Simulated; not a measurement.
# Simulated STM of Hf(0001)-c(4x2)-Cu, hcp site, part 3 of 3

What would an STM show on Hf(0001)-c(4x2)-Cu, hcp site at several biases?

Plane-wave DFT, LDA, built-in PAW (the session's first sound run).

So far. Step 2 (Relaxing the slab): The work function of the upper face is 4.41 eV. Step 3 (Images and spectra): Over the biases and setpoints the corrugation runs from 0.38 to 1.0 Å.

**4. The same run with other settings**

Level of this step: plane-wave DFT, LDA, built-in PAW; Tersoff-Hamann images.

A run with a changed input: it repeats the earlier run that gave the images with kpoints.mp_grid.grid from [10, 12, 1] to [3, 3, 1]; its output block differs too.

Contents of input.yaml:

```yaml
crystal:
  lattice:
    - [6.4, 0.0, 0.0]
    - [0.0, 5.5425625842, 0.0]
    - [0.0, 0.0, 27.1211606158]
  atoms:
    - { symbol: Hf, position: [0.0, 0.33333333, 0.3134084164] }
    - { symbol: Hf, position: [0.25, 0.83333333, 0.3134084164] }
    - { symbol: Hf, position: [0.5, 0.33333333, 0.3134084164] }
    - { symbol: Hf, position: [0.75, 0.83333333, 0.3134084164] }
    - { symbol: Hf, position: [0.0, 0.0, 0.4067377557] }
    - { symbol: Hf, position: [0.25, 0.5, 0.4067377557] }
    - { symbol: Hf, position: [0.5, 0.0, 0.4067377557] }
    - { symbol: Hf, position: [0.75, 0.5, 0.4067377557] }
    - { symbol: Hf, position: [0.0, 0.3250950513, 0.4991010367] }
    - { symbol: Hf, position: [0.2440593302, 0.8358287203, 0.4988204019] }
    - { symbol: Hf, position: [0.5, 0.338298178, 0.4981418213] }
    - { symbol: Hf, position: [0.7559406698, 0.8358287203, 0.4988204019] }
    - { symbol: Hf, position: [0.0, -0.0005468397, 0.5863566155] }
    - { symbol: Hf, position: [0.2501779511, 0.5020534412, 0.5839932904] }
    - { symbol: Hf, position: [0.5, -8.33332e-05, 0.5836410579] }
    - { symbol: Hf, position: [0.7498220489, 0.5020534412, 0.5839932904] }
    - { symbol: Cu, position: [0.5, 0.3304318941, 0.6511687292] }
kpoints:
  mp_grid: { grid: [3, 3, 1] }
hamiltonian:
  xc: lda
scf:
  occupations: { method: fermi_dirac, width: 0.05 }
  convergence: { dr2_threshold: 1.0e-09 }
  n_extra_bands: 33
efield:
  axis: 3
  dipole_correction: true
  ramp_position: 0.97
  ramp_width: 0.06
output:
  band_densities: [{ e_range: [-0.5, 0] }, { e_range: [0, 0.5] }]
  write_potential: true
  write_density: true
  volumetric_format: npy
```

Command:

```bash
$ dft run input.yaml --threads 4 --pin off --max-ram 6144MiB --backend cpu --events-out ev --progress --plain --runs-dir out
```

Numbers of over 12 decimals in the logs are rounded to 6 here.

The program printed:

```text
[...]
Crystal: 17 atoms, lattice volume = 962.053 Å³
Basis set: ecut = 420 eV, 18797 PW (Γ)
Bands: 251, of which v1, the nominal top of the filled ones, is band 218 counted from 1 (217 counted from 0)
Symmetry: 2 space group operations
[...]
k-points: 4 of 9 (time reversal used)
[...]
SCF iter   1: F=—  HF=-254176.268990 eV  |F-HF|=—  |Δ(HF+E_count)|=         —  Δρ=1.12e-2  dr2=2.33e1  ethr=1.77e-3  p=-0.001 e·Å  D=-1.58e-4 V/Å  ΔV_dip=0.00 eV  dr2_dipole=2.85e0  V_vac-E_F(+/−)=4.87/4.87 eV  ⟨swp⟩=6.8  Hψ=3216  notcnv=0  defer=7
[...]
SCF iter  15: F=-254175.692922 eV  HF=-254175.692922 eV  |F-HF|=1.75e-10  |Δ(HF+E_count)|=  7.86e-10  Δρ=1.64e-7  dr2=3.76e-10  ethr=1.00e-12  p=0.039 e·Å  D=7.42e-3 V/Å  ΔV_dip=-0.20 eV  dr2_dipole=6.48e-13  V_vac-E_F(+/−)=4.42/4.62 eV  ⟨swp⟩=13.5  Hψ=4254  notcnv=0
SCF 1 converged in 15 iterations: F = -254175.692922 eV  dr2 = 3.76e-10
[...]
SCF converged after 15 iterations
Free energy (F): -254175.692922 eV
[...]
Internal energy: -254175.450344 eV  (E = F + TS)
E sigma→0 (E₀):  -254175.571633 eV
Entropy (-TS):   -0.242578 eV (-14.269 meV/atom)
Fermi energy:    4.777905 eV
Dipole field:    D = 0.007424 V/Å  (p = 0.039472 e·Å, saw-weighted, corrected)
Work function:   Φ+ = 4.4170 eV   Φ− = 4.6184 eV
[...]
--- Band table (eV) ---
  k-point 0: bands = [... 214 lower, 4.3725, 4.7372, 4.8720, 5.0189, 5.0316, 5.0650, 5.1415, 5.2226, ... 29 higher]
  k-point 1: bands = [... 214 lower, 4.7725, 4.8257, 4.8286, 4.9193, 5.0652, 5.0937, 5.1466, 5.3553, ... 29 higher]
  k-point 2: bands = [... 214 lower, 4.6291, 4.7070, 4.7687, 4.8232, 4.8367, 4.9050, 4.9409, 4.9539, ... 29 higher]
  k-point 3: bands = [... 214 lower, 4.3190, 4.4262, 4.5749, 4.6734, 4.7423, 4.7699, 4.8160, 5.0608, ... 29 higher]
--- Band densities, each state counted as filled ---
  window                                       electrons  max residual (eV)  cut levels
  e_range: [-0.5, 0]                           10.666667             1.8e-6           0
  e_range: [0, 0.5]                            10.666667             8.5e-6           0
```

Elapsed: 88 s, on 4 threads of Arm Neoverse V1, shared host; peak memory 4.1 GiB.

```csv
quantity,this run,earlier run,difference
"work function, upper face (eV)",4.417,4.411,0.0065
"work function, lower face (eV)",4.618,4.599,0.019
dipole along the normal (e·Å),0.03947,0.03700,0.0025
decay constant at -0.5 V (Å⁻¹),1.169,1.167,0.0015
"corrugation at -0.5 V, setpoint from 3.5 Å (Å)",0.4166,0.3795,0.037
decay constant at +0.5 V (Å⁻¹),1.080,1.073,0.0071
"corrugation at +0.5 V, setpoint from 3.5 Å (Å)",0.6979,0.7301,-0.032
```

What moves beyond 0.01 in its unit (for the dipole 0.5 % and 5e-5 e·Å, for corrugations under 0.1 Å a tenth of their size): dipole along the normal (+0.00247 e·Å), corrugation at -0.5 V, setpoint from 3.5 Å (+0.0371 Å), corrugation at +0.5 V, setpoint from 3.5 Å (-0.0322 Å) and work function, lower face (+0.0191 eV).

The change shows in the results, which are not taken further.

**5. A changed input: hamiltonian.dispersion = "d3bjatm"**

This step: plane-wave DFT, LDA, built-in PAW; Tersoff-Hamann images, but for the change named below.

Another changed input: it repeats the earlier run that gave the images with hamiltonian.dispersion to d3bjatm; its output block differs too.

Changes to input.yaml since step 4:

```diff
@@ -24,5 +24,6 @@
 kpoints:
-  mp_grid: { grid: [3, 3, 1] }
+  mp_grid: { grid: [10, 12, 1] }
 hamiltonian:
   xc: lda
+  dispersion: d3bjatm
 scf:
```

The program printed:

```text
Warning: the engine holds no damping parameters fitted to this dispersion correction and functional, so the run takes those fitted to pbe (hamiltonian.dispersion, under Limitations)
[...]
Crystal: 17 atoms, lattice volume = 962.053 Å³
Basis set: ecut = 420 eV, 18797 PW (Γ)
Bands: 251, of which v1, the nominal top of the filled ones, is band 218 counted from 1 (217 counted from 0)
Symmetry: 2 space group operations
[...]
k-points: 42 of 120 (time reversal used)
[...]
SCF iter   1: F=—  HF=-254181.785539 eV  |F-HF|=—  |Δ(HF+E_count)|=         —  Δρ=1.09e-2  dr2=2.14e1  ethr=1.77e-3  p=-0.001 e·Å  D=-1.58e-4 V/Å  ΔV_dip=0.00 eV  dr2_dipole=2.30e0  V_vac-E_F(+/−)=4.89/4.88 eV  ⟨swp⟩=6.5  Hψ=33578  notcnv=0  defer=101
[...]
SCF iter  13: F=-254181.210561 eV  HF=-254181.210561 eV  |F-HF|=8.73e-10  |Δ(HF+E_count)|=  7.86e-10  Δρ=2.15e-7  dr2=5.97e-10  ethr=1.00e-12  p=0.037 e·Å  D=6.96e-3 V/Å  ΔV_dip=-0.19 eV  dr2_dipole=6.92e-13  V_vac-E_F(+/−)=4.41/4.60 eV  ⟨swp⟩=16.5  Hψ=47840  notcnv=0
SCF 1 converged in 13 iterations: F = -254181.210561 eV  dr2 = 5.97e-10
[...]
SCF converged after 13 iterations
Free energy (F): -254181.210561 eV
[...]
Internal energy: -254181.011719 eV  (E = F + TS)
E sigma→0 (E₀):  -254181.111140 eV
Entropy (-TS):   -0.198842 eV (-11.697 meV/atom)
Fermi energy:    4.778483 eV
Dipole field:    D = 0.006960 V/Å  (p = 0.037003 e·Å, saw-weighted, corrected)
Work function:   Φ+ = 4.4106 eV   Φ− = 4.5993 eV
[...]
--- Band table (eV; the first three rows and the last of 42) ---
  k-point 0: bands = [... 214 lower, 4.3903, 4.7428, 4.8839, 5.0388, 5.0519, 5.0852, 5.1606, 5.2364, ... 29 higher]
  k-point 1: bands = [... 214 lower, 4.5796, 4.7365, 4.8770, 4.9866, 5.0271, 5.1533, 5.2525, 5.2748, ... 29 higher]
  k-point 2: bands = [... 214 lower, 4.7627, 4.7641, 4.8531, 5.0325, 5.1278, 5.1640, 5.1768, 5.3218, ... 29 higher]
  k-point 41: bands = [... 214 lower, 4.2556, 4.2867, 4.3404, 4.4340, 4.4620, 4.4744, 4.4850, 5.0924, ... 29 higher]
--- Band densities, each state counted as filled ---
  window                                       electrons  max residual (eV)  cut levels
  e_range: [-0.5, 0]                           10.466667             2.6e-6           0
  e_range: [0, 0.5]                            10.966667             1.2e-4           0
```

Elapsed: 12 min, on 4 threads; peak memory 5 GiB.

Numbers from this step:

```
energy at zero smearing : -254181.1111 eV
```

Tip height over the top atom over a1 and a2. Constant current at the density 1.160e-05 e/Å^3, sample bias -0.5 V.

Ten even steps from '_' (3.32 Å) to '@' (3.69 Å):
```
______....::----====++++++======--::::..______
________..::::--==============----::....______
________..::::----============----::....______
________..::::--======++======----::....______
______....::----==++++++++++====--::....______
______....::--==++++********++==----::..______
______..::--==++++**######****++==--::....____
____....::--==++**####%%%%####**++==--::....__
......::--==++**##%%%%%%%%%%##**++==--::......
......::--==++####%%@@@@@@%%%%##**++==--::....
....::::==++**##%%@@@@@@@@@@%%##**++==--::....
....::--==++**##%%@@@@@@@@@@@@%%##**==--::::..
....::--==++**##%%@@@@@@@@@@@@%%##**++--::::..
..::::--==++**##%%@@@@@@@@@@%%%%##**++==--::..
....::--==++**##%%%%@@@@@@@@%%%%##**++--::::..
....::--==++**####%%%%%%%%%%%%##**++==--::::..
....::::--==++**####%%%%%%####****++==--::....
......::--==++++**##########****++==--::::....
____..::::--==++++************++====--::....__
______..::----==++++++++++++++====--::....____
```
Columns: a1 from 0 to 0.978; rows upwards: a2 from 0 to 0.95.

Tip height over the top atom over a1 and a2. Constant current at the density 1.924e-05 e/Å^3, sample bias +0.5 V.

Ten even steps from '_' (3.09 Å) to '@' (3.82 Å):
```
______..::----==++++++++++++++====--::....____
______..::::--====++++++++++====----::....____
____....::::--====++++++++++====----::....____
__......::----====++++++++++====----::::....__
......::::--====++++++++++++++====----::::....
....::::----==++++**********++++====--::::::..
::::::----==++++****########****++====--::::::
::::::--====++**######%%######****++==----::::
::::----==++**####%%%%%%%%%%####**++++==----::
::----====++**##%%%%@@@@@@%%%%####**++==----::
------==++**####%%@@@@@@@@@@%%%%##**++==------
::----==++**##%%%%@@@@@@@@@@@@%%##**++====----
::----==++**##%%%%@@@@@@@@@@@@%%##**++====--::
::::--==++**##%%%%@@@@@@@@@@@@%%##**++==----::
::::--==++**##%%%%@@@@@@@@@@%%%%##**++==--::::
..::::--==++**##%%%%@@@@@@@@%%%%##**++==--::..
....::--==++**####%%%%%%%%%%%%##**++==--::....
__....::--==++**######%%%%####****++==--::..__
____..::--==++++****########****++==--::..____
______..::--==++++**********++++==----::..____
```
Columns: a1 from 0 to 0.978; rows upwards: a2 from 0 to 0.95.

```csv
quantity,this run,earlier run,difference
"work function, upper face (eV)",4.411,4.411,-5.3e-11
"work function, lower face (eV)",4.599,4.599,3.2e-11
dipole along the normal (e·Å),0.03700,0.03700,1.7e-11
decay constant at -0.5 V (Å⁻¹),1.167,1.167,1.5e-10
"corrugation at -0.5 V, setpoint from 3.5 Å (Å)",0.3795,0.3795,-1.4e-10
decay constant at +0.5 V (Å⁻¹),1.073,1.073,8.9e-7
"corrugation at +0.5 V, setpoint from 3.5 Å (Å)",0.7301,0.7301,-2.7e-7
```

Nothing in the table moves by 0.01 in its unit (for the dipole 0.5 % and 5e-5 e·Å).

**6. What came out**

```
work function                                                         : 4.41 eV
filled states, sample bias -0.1 V, setpoint the mean density at 3.5 Å : corrugation 0.45 Å, highest over Cu
filled states, sample bias -0.5 V, setpoint the mean density at 3.5 Å : corrugation 0.38 Å, highest over Cu
filled states, sample bias -1 V, setpoint the mean density at 3.5 Å   : corrugation 0.45 Å, highest over Cu
empty states, sample bias +0.1 V, setpoint the mean density at 3.5 Å  : corrugation 0.50 Å, highest over Cu
empty states, sample bias +0.5 V, setpoint the mean density at 3.5 Å  : corrugation 0.73 Å, highest over Cu
empty states, sample bias +1 V, setpoint the mean density at 3.5 Å    : corrugation 1.0 Å, highest over Cu
```

**Reading.** The bright spots lie over Cu in the filled states and over Cu in the empty states, with corrugations from 0.38 to 1.0 Å. Between 3 and 5 Å the density falls as exp(−2κz) with κ from 1.06 to 1.19 Å⁻¹, so the current drops by a factor of 8.4 to 11 per ångström. Windows of 0.1 eV or less hold few states of the mesh, so their images are sensitive to sampling. The Tersoff-Hamann model takes an s-wave tip and leaves out forces between tip and sample. The in-plane cell was held at the value typed in, not relaxed. Spin-orbit coupling is left out, which matters for the bands of elements this heavy.

[Logs are printed without paths, hosts, clocks, repeated set-up lines and the standing remarks that a program may print on its own settings, such as how far it seeks lower states.]

[Hosts, paths, dates, database ids (printed as entryN), source tags and the programs' standing remarks are cut or masked in the printed files.]
